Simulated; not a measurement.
## Relaxing random alloy of the zinc-blende GaP-GaAs line, x = 0.375 (64 atoms)

Wanted: the relaxed structure of random alloy of the zinc-blende GaP-GaAs line, x = 0.375 (64 atoms) and its electronic structure.

Method: Kohn-Sham DFT, PBE, PAW (set soft_2), plane waves.

Report form: the programs' logs are mostly left out.

**1. Starting point**

The cell holds 64 atoms: 32 Ga, 20 P and 12 As. Cell: a = 11.200 Å, b = 11.200 Å, c = 11.200 Å, α = 90.0°, β = 90.0°, γ = 90.0°. It derives from GaP (zinc-blende GaP-GaAs) and GaAs, repeated 2×2×2. Zinc-blende GaP-GaAs: 64 atoms, 12 of 32 P sites given to As at random, cell and internal coordinates interpolated linearly between the end members (Vegard's rule); not relaxed, displaced by a Gaussian of 0.02 Å. Lattice constants are starting values near those of PBE.

Before any run, some limits are plain. The host structure and its lattice constant were typed by rule, without a check against the phase diagram. Only the Γ point is sampled in the main run, in a cell whose shortest periodic width is 11 Å.

**2. Single point at the start**

The forces at the start show how far the geometry lies from a minimum of this functional.

input.yaml

```yaml
crystal:
  lattice:
    - [11.2, 0.0, 0.0]
    - [0.0, 11.2, 0.0]
    - [0.0, 0.0, 11.2]
  atoms:
    - { symbol: Ga, position: [0.99926, 0.9999, 0.99619] }
    - { symbol: P, position: [0.12793, 0.1218, 0.1235] }
    - { symbol: Ga, position: [0.0009, 0.24778, 0.24811] }
    - { symbol: As, position: [0.12338, 0.37598, 0.37909] }
    - { symbol: Ga, position: [0.25007, 0.998, 0.25096] }
    - { symbol: As, position: [0.37394, 0.12497, 0.3771] }
    - { symbol: Ga, position: [0.24866, 0.25002, 0.99843] }
    - { symbol: As, position: [0.37472, 0.37546, 0.12323] }
[... 52 atom lines left out ...]
    - { symbol: Ga, position: [0.75238, 0.50054, 0.74919] }
    - { symbol: P, position: [0.87592, 0.62648, 0.87613] }
    - { symbol: Ga, position: [0.7474, 0.7494, 0.50064] }
    - { symbol: P, position: [0.87611, 0.87672, 0.62635] }
kpoints:
  mp_grid: { grid: [1, 1, 1] }
hamiltonian:
  xc: pbe
scf:
  occupations: { method: fermi_dirac, width: 0.025 }
output:
  forces: true
```

Run with:

```sh
$ dft run input.yaml --threads 4 --pin off --max-ram 8192MiB --backend cpu --events-out ev --progress --plain --runs-dir out
```

It took 55 s on 4 threads of Intel Xeon at 2.50GHz (Skylake/Cascade Lake), shared host; peak memory 1.9 GiB; 96 s of CPU time.

Read from the output:

```
free energy            : -194462.6133 eV
free energy per atom   : -3038.4783 eV/atom
SCF cycles             : 9
r.m.s. force component : 0.3629 eV/Å
longest force          : 1.587 eV/Å
Fermi energy           : 7.595 eV
```

The r.m.s. force component of 0.36 eV/Å sets the starting point.

Length of the force by element:

```csv
element,coordination,atoms,mean length of the force (eV/Å),spread,least,most
As,all,12,0.451,0.259,0.121,0.862
Ga,all,32,0.694,0.275,0.273,1.59
P,all,20,0.437,0.135,0.156,0.660
```

**3. Cell and atoms relaxed**

The cell is relaxed with the atoms, since the starting lattice needn't suit this functional.

Changes to input.yaml since step 2:

```diff
@@ -15 +15,5 @@
   forces: true
+relax:
+  f_tol: 0.04
+  max_steps: 150
+  cell: {}
```

It took 3.8 min on 4 threads; peak memory 1.9 GiB; 6.4 min of CPU time.

Step by step:

```csv
step,energy less that of the first step (eV),largest force component (eV/Å),pressure (GPa),volume (Å³)
1,0.0000,1.1841,0.25,1404.93
2,-1.0178,0.3307,-0.05,1406.09
3,-1.0793,0.0200,-0.01,1405.37
4*,-1.0793,0.0200,-0.01,1405.37
```

Relaxation steps marked * repeat the geometry before them on a plane-wave basis chosen anew for their cell, so energy and pressure can jump there.

```csv
cell as run,before,after,change
a (Å),11.200,11.203,+0.0 %
b (Å),11.200,11.200,-0.0 %
c (Å),11.200,11.201,+0.0 %
β (°),90.00,89.99,-0.0 %
γ (°),90.00,90.02,+0.0 %
volume (Å³/atom),21.95,21.96,+0.0 %
```

The atoms that moved most (Å, as changes of fractional coordinates times the final cell):

```csv
atom,dx,dy,dz,length
Ga57,-0.118,-0.043,-0.066,0.142
Ga1,0.018,-0.049,0.082,0.097
Ga11,0.023,-0.014,0.093,0.097
Ga61,-0.019,0.006,0.092,0.094
Ga41,0.090,-0.022,0.002,0.093
Ga35,0.091,-0.015,-0.002,0.092
Ga63,0.071,0.029,-0.046,0.090
Ga21,0.013,0.086,-0.014,0.088
```

The relaxation changed the energy by -16.9 meV/atom, and atoms moved by 0.062 Å r.m.s., 0.14 Å at most.

**4. Local order after relaxation**

Bonds before and after, by the cutoffs listed below:

```csv
pair,bonds before,bonds after,mean before (Å),mean after (Å),spread before (Å),spread after (Å)
Ga-P,80,80,2.426,2.402,0.029,0.008
Ga-As,48,48,2.424,2.465,0.028,0.008
```

Density 4.43 g/cm³, 21.96 Å³ an atom.

g(r), total and by pair (bins of 0.2 Å):

```csv
r (Å),total,Ga-Ga,Ga-P,Ga-As,P-P,P-As,As-As
2.30,1.84,0.00,5.90,0.00,0.00,0.00,0.00
2.50,4.09,0.00,6.25,11.40,0.00,0.00,0.00
2.70,0.00,0.00,0.00,0.00,0.00,0.00,0.00
2.90,0.00,0.00,0.00,0.00,0.00,0.00,0.00
3.10,0.00,0.00,0.00,0.00,0.00,0.00,0.00
3.30,0.00,0.00,0.00,0.00,0.00,0.00,0.00
3.50,0.00,0.00,0.00,0.00,0.00,0.00,0.00
3.70,0.00,0.00,0.00,0.00,0.00,0.00,0.00
3.90,5.53,9.53,0.00,0.00,13.09,12.75,10.35
4.10,1.16,3.81,0.00,0.00,0.00,1.15,1.92
4.30,0.00,0.00,0.00,0.00,0.00,0.00,0.00
4.50,0.86,0.00,1.80,1.60,0.00,0.00,0.00
4.70,4.00,0.00,7.94,8.12,0.00,0.00,0.00
4.90,0.00,0.00,0.00,0.00,0.00,0.00,0.00
5.10,0.00,0.00,0.00,0.00,0.00,0.00,0.00
5.30,0.00,0.00,0.00,0.00,0.00,0.00,0.00
5.50,0.84,1.70,0.00,0.00,1.72,1.57,1.75
5.70,0.83,1.65,0.00,0.00,1.67,1.69,1.72
5.90,0.00,0.00,0.00,0.00,0.00,0.00,0.00
6.10,2.80,0.00,5.61,5.62,0.00,0.00,0.00
6.30,0.01,0.00,0.02,0.00,0.00,0.00,0.00
6.50,0.00,0.00,0.00,0.00,0.00,0.00,0.00
6.70,0.38,1.28,0.00,0.00,0.49,0.05,0.00
6.90,4.08,7.61,0.00,0.00,8.06,9.43,7.92
7.10,0.15,0.00,0.37,0.17,0.00,0.00,0.00
7.30,2.49,0.00,4.91,5.12,0.00,0.00,0.00
7.50,0.00,0.00,0.00,0.00,0.00,0.00,0.00
7.70,0.02,0.07,0.00,0.00,0.00,0.00,0.00
```

Bonds by pair of elements; cutoffs follow the first minimum of g(r), held within bounds set by covalent radii, and pairs that aren't listed don't count as bonded:

```csv
pair A-B,cutoff (Å),bonds,mean length (Å),spread (Å),shortest (Å),B about A,A about B
Ga-P,2.83,80,2.40,0.008,2.38,2.5,4
Ga-As,2.88,48,2.46,0.008,2.45,1.5,4
```

How many atoms have how many bonded neighbours:

```csv
element,mean,4
As,4,12
Ga,4,32
P,4,20
```

Bond angles (no mean is given where the spread exceeds 20°):

```csv
angle,count,mean (°),spread (°)
Ga-P-Ga,120,110,1
As-Ga-P,94,109,1
P-Ga-P,73,110,1
Ga-As-Ga,72,110,1.2
As-Ga-As,25,108,0.8
```

Rings of the network by King's shortest-path rule, up to 12 atoms, one path for each pair of neighbours; H, halogens, alkali and alkaline-earth atoms are left out, and the last column divides by all other atoms, bonded or not:

```csv
ring size (atoms),rings,per network atom
6,128,2
```

First main peaks of g(r), for some of the pairs, lie near 3.96 Å (Ga-Ga), 2.40 Å (Ga-P), 2.47 Å (Ga-As), 3.95 Å (P-P), 3.97 Å (P-As) and 3.98 Å (As-As). By these cutoffs all As atoms have 4, all Ga atoms have 4 and all P atoms have 4 bonded neighbours. The Ga-P-Ga angle averages 110° with a spread of 1.0°. All rings counted have 6 atoms.

**5. Single point at the relaxed geometry**

The electronic structure is read at the final geometry, in a run of its own.

input.yaml

```yaml
crystal:
  lattice:
    - [11.2032, -0.00194, 0.00107]
    - [-0.00194, 11.19973, 0.00042]
    - [0.00107, 0.00042, 11.2006]
  atoms:
    - { symbol: Ga, position: [0.00084, 0.99548, 0.0035] }
    - { symbol: P, position: [0.12282, 0.12365, 0.12431] }
    - { symbol: Ga, position: [0.99871, 0.25024, 0.24412] }
    - { symbol: As, position: [0.1248, 0.37778, 0.37415] }
    [... 54 atom lines left out ...]
    - { symbol: Ga, position: [0.50298, 0.75256, 0.75378] }
    - { symbol: P, position: [0.62844, 0.87477, 0.87634] }
    - { symbol: Ga, position: [0.75067, 0.50107, 0.75741] }
    - { symbol: P, position: [0.87599, 0.62582, 0.87744] }
    - { symbol: Ga, position: [0.75378, 0.75196, 0.49653] }
    - { symbol: P, position: [0.87497, 0.87249, 0.62522] }
kpoints:
  mp_grid: { grid: [1, 1, 1] }
hamiltonian:
  xc: pbe
scf:
  occupations: { method: fermi_dirac, width: 0.025 }
output:
  forces: true
  stress: true
  populations: true
  dos:
    method: { smearing: { sigma: 0.08 } }
    de: 0.05
    projected: { site_lists: { As: [As], Ga: [Ga], P: [P] } }
  eigenvalues: true
  write_density: true
  write_potential: true
  volumetric_format: npy
```

Wall time 98 s (4 threads); peak memory 1.9 GiB; 2.8 min of CPU time.

The run gave:

* free energy: -194463.6926 eV
* free energy per atom: -3038.4952 eV/atom
* SCF cycles: 9
* pressure: -0.01358 GPa
* r.m.s. force component: 0.00606 eV/Å
* longest force: 0.0213 eV/Å
* Fermi energy: 7.594 eV
* gap (highest filled to lowest empty level): 0.9475 eV
* spilling of the projection: 0.00203

Löwdin charges by element (they lack the spilled electrons, 0.022 e an atom on average):

```csv
element,coordination,atoms,mean charge (e),spread,least,most
As,all,12,-0.0453,0.0011,-0.0478,-0.0435
Ga,all,32,0.0797,0.004,0.0729,0.0876
P,all,20,-0.0297,0.0012,-0.0326,-0.0276
```

Density of states as counts of states in windows of 1 eV (from the Fermi level), total and the larger projections:

```csv
from (eV),to (eV),total,P p,Ga p,As p,Ga s,P s,As s
-14,-13,0.0,0.0,0.0,0.0,0.0,0.0,0.0
-13,-12,2.2,0.0,0.0,0.0,0.9,0.6,0.6
-12,-11,33.9,0.8,7.4,0.5,6.3,8.4,9.5
-11,-10,25.5,0.2,6.5,0.1,1.9,11.5,4.4
-10,-9,2.4,0.0,0.7,0.0,0.0,1.4,0.2
-9,-8,0.0,0.0,0.0,0.0,0.0,0.0,0.0
-8,-7,9.6,3.1,0.4,1.2,4.8,0.0,0.0
-7,-6,18.3,5.0,1.5,2.9,8.4,0.2,0.2
-6,-5,22.1,5.9,2.3,3.3,7.7,1.8,0.9
-5,-4,13.3,4.6,0.9,1.6,3.6,1.5,0.8
-4,-3,56.6,21.8,20.3,12.2,1.3,0.3,0.2
-3,-2,23.1,11.4,6.8,4.7,0.0,0.0,0.0
-2,-1,43.0,17.5,11.0,14.0,0.0,0.0,0.0
-1,0,6.0,2.8,0.7,2.4,0.0,0.0,0.0
0,1,10.7,0.6,2.2,0.3,4.0,2.0,1.1
1,2,23.3,3.3,8.5,1.9,5.1,1.3,0.6
2,3,33.7,5.4,10.6,3.1,6.6,2.8,1.5
3,4,14.5,2.9,6.6,1.0,1.8,0.4,0.1
```

Between -26 and -14 eV lie 320 more states.

The stored curve holds about 576 of the 696 electrons; the rest, give or take the few that broadening carries across the Fermi level, lie in deeper levels below its range.

The levels nearest the highest filled one (over half full), pooled over k-points and spins:

```csv
level less the highest filled one (eV),occupation
-0.980,2
-0.906,2
-0.873,2
-0.0273,2
-0.0039,2
0,2
0.948,0
1.22,0
1.23,0
1.23,0
1.24,0
1.49,0
```

Electrostatic potential energy in the ac plane at fractional y = 0.123, with atoms of P and As within 0.2 Å of it. With pseudopotentials it is smooth inside the atoms' cores, unlike the true potential.

Ten even steps from '_' (-33 eV) to '@' (11 eV), each cell a mean:
```
@@@@@@@@@@@@@@@@@@@@%%####%%@@@@@@@@@@@@@@@@@@@@@@@@%%####%%%%@@
@@@@@@@@@@@@@@@@@@%%****##++**%%@@@@@@@@@@@@@@@@@@%%++**##****%%
@@@@@@@@@@@@@@@@@@##**@@@@%%++%%@@@@@@@@@@@@@@@@@@****@@@@%%++%%
@@@@@@@@@@@@@@@@@@##++%%@@##++%%@@@@@@@@@@@@@@@@@@##++%%@@##**%%
@@@@@@@@@@@@@@@@@@%%##******%%@@@@@@@@@@@@@@@@@@@@%%##******%%@@
@@@@@@@@@@@@@@@@@@@@@@@@@@@@@@@@@@@@@@@@@@@@@@@@@@@@@@@@@@@@@@@@
@@@@%%####%%@@@@@@@@@@@@@@@@@@@@@@@@@@%%%%%%@@@@@@@@@@@@@@@@@@@@
@@%%****##++**%%@@@@@@@@@@@@@@@@@@%%++::..--##@@@@@@@@@@@@@@@@@@
@@****@@@@%%++%%@@@@@@@@@@@@@@@@@@##..______==%%@@@@@@@@@@@@@@@@
@@##++%%@@##**%%@@@@@@@@@@@@@@@@@@%%::______++%%@@@@@@@@@@@@@@@@
@@%%##******%%@@@@@@@@@@@@@@@@@@@@@@##++==**%%@@@@@@@@@@@@@@@@@@
@@@@@@@@@@@@@@@@@@@@@@@@@@@@@@@@@@@@@@@@@@@@@@@@@@@@@@@@@@@@@@@@
@@@@@@@@@@@@@@@@@@@@%%%%##%%@@@@@@@@@@@@@@@@@@@@@@@@%%%%##%%@@@@
@@@@@@@@@@@@@@@@@@%%******++**%%@@@@@@@@@@@@@@@@@@%%******++##@@
@@@@@@@@@@@@@@@@@@##**@@@@%%++%%@@@@@@@@@@@@@@@@@@****@@@@%%++%%
@@@@@@@@@@@@@@@@@@##++%%@@##++%%@@@@@@@@@@@@@@@@@@##++@@@@##++%%
@@@@@@@@@@@@@@@@@@%%##**++**%%@@@@@@@@@@@@@@@@@@@@%%##++++**%%@@
@@@@@@@@@@@@@@@@@@@@@@@@%%@@@@@@@@@@@@@@@@@@@@@@@@@@@@%%%%@@@@@@
@@@@%%%%%%%%@@@@@@@@@@@@@@@@@@@@@@@@@@%%%%%%@@@@@@@@@@@@@@@@@@@@
@@%%++::..--##@@@@@@@@@@@@@@@@@@@@%%++::..--##@@@@@@@@@@@@@@@@@@
@@##..______++%%@@@@@@@@@@@@@@@@@@##::______--%%@@@@@@@@@@@@@@@@
@@##::______++%%@@@@@@@@@@@@@@@@@@%%--______++%%@@@@@@@@@@@@@@@@
@@%%##====**%%@@@@@@@@@@@@@@@@@@@@@@##++==**%%@@@@@@@@@@@@@@@@@@
@@@@@@@@@@@@@@@@@@@@@@@@@@@@@@@@@@@@@@@@@@@@@@@@@@@@@@@@@@@@@@@@
```
Columns run along a (11.2 Å; values clipped at the 3rd and 97th percentile), rows up along c (11.2 Å). Atoms in or near the plane, at fractional coordinates: P at (0.12, 0.12), As at (0.38, 0.38), As at (0.12, 0.63), As at (0.38, 0.88), P at (0.63, 0.13), As at (0.87, 0.37), P at (0.63, 0.63), As at (0.87, 0.88).

Valence density in the ac plane at fractional y = 0.123, with atoms of P and As within 0.2 Å of it. It is the smooth field of the valence electrons, not physical close to the nuclei.

Ten steps, logarithmic in the rise over the least value, from '_' (0 e/Å³) to '@' (24 e/Å³), each cell a mean:
```
__________________....::::......__________________....::::......
________________....--++**==::..________________....--++**==::..
________________..::++%%@@##--..________________..::++@@@@##--..
________________..::==##%%**--..________________..::==##%%**--..
__________________..::--==--::..________________....::----::....
____________________..........______________________..........__
__....::::......__________________..............________________
....--++**==::..________________....::::::::::..________________
..::++@@@@##--..________________..::::....::::..________________
..::==##%%**--..________________..::::::..::::..________________
__..::----::::..__________________..::::::::....________________
____..........____________________............__________________
__________________......::......__________________......::....__
________________....--++**==::..________________....--++++==::..
________________..::++%%@@##--..________________..::++@@@@##--..
________________..::==##%%##--..________________..::++%%%%**--..
________________....::------::..________________....::------::..
__________________............____________________............__
__..............__________________..............________________
....::::::::::..________________....::::::::::..________________
..::::....::::..________________..::::....::::..________________
..::::::..::::..________________..::::::..::::..________________
....::::::::....__________________..::::::::....________________
____..........____________________............__________________
```
Columns run along a (11.2 Å), rows up along c (11.2 Å). Atoms in or near the plane, at fractional coordinates: P at (0.12, 0.12), As at (0.38, 0.38), As at (0.12, 0.63), As at (0.38, 0.88), P at (0.63, 0.13), As at (0.87, 0.37), P at (0.63, 0.63), As at (0.87, 0.88).

Mean Löwdin charges: As -0.05, Ga +0.08, P -0.03 e. Charges this small depend on the projection, at times even in sign.

Local excerpt of 10 atoms (numbers count through the whole input) about Ga29, picked at random; x, y, z are measured from there.

```csv
atom,x,y,z,distance (Å),bonds,Löwdin charge (e)
Ga29,0.00,0.00,0.00,0.00,4,0.09
P16,1.45,-1.36,-1.36,2.41,4,-0.03
P12,-1.38,-1.35,1.45,2.41,4,-0.03
P26,-1.38,1.44,-1.36,2.42,4,-0.03
As30,1.42,1.42,1.44,2.47,4,-0.05
Ga15,0.07,-2.74,-2.73,3.87,4,0.08
Ga11,-2.75,-2.74,0.08,3.88,4,0.07
Ga25,-2.79,0.11,-2.77,3.93,4,0.08
Ga31,0.00,2.79,-2.80,3.95,4,0.08
Ga57,2.80,0.00,-2.80,3.96,4,0.08
```

The column of bonds counts only the pairs Ga-P within 2.83 Å, Ga-As within 2.88 Å; other neighbours, such as metal atoms beside each other in a compound, aren't counted, and periodic images can show an atom twice.

**6. K-mesh 2×2×2**

A denser mesh tests the sampling of the Brillouin zone.

Changes to input.yaml since step 5:

```diff
@@ -8,3 +8,3 @@
 kpoints:
-  mp_grid: { grid: [1, 1, 1] }
+  mp_grid: { grid: [2, 2, 2] }
 hamiltonian:
@@ -22,4 +22 @@
   eigenvalues: true
-  write_density: true
-  write_potential: true
-  volumetric_format: npy
```

It took 12 min on 4 threads; peak memory 6.4 GiB.

The program notes that it cut back its work space to fit the memory limit.

Geometry and reference: those of the single point at the relaxed geometry.

Forces differ from those of the single point at the relaxed geometry by 11 meV/Å r.m.s.; the energy by -82 meV/atom, the pressure by -0.26 GPa and the gap by +0.014 eV. It took 12 min and 8 cycles; the reference's time can't be set against it, since the two runs asked for unlike analyses.

[end of part 1 of 2]

[Logs are printed without paths, hosts, clocks, repeated set-up lines and the standing remarks that a program may print on its own settings, such as how far it seeks lower states.]

[Hosts, paths, dates, database ids (printed as entryN), source tags and the programs' standing remarks are cut or masked in the printed files.]
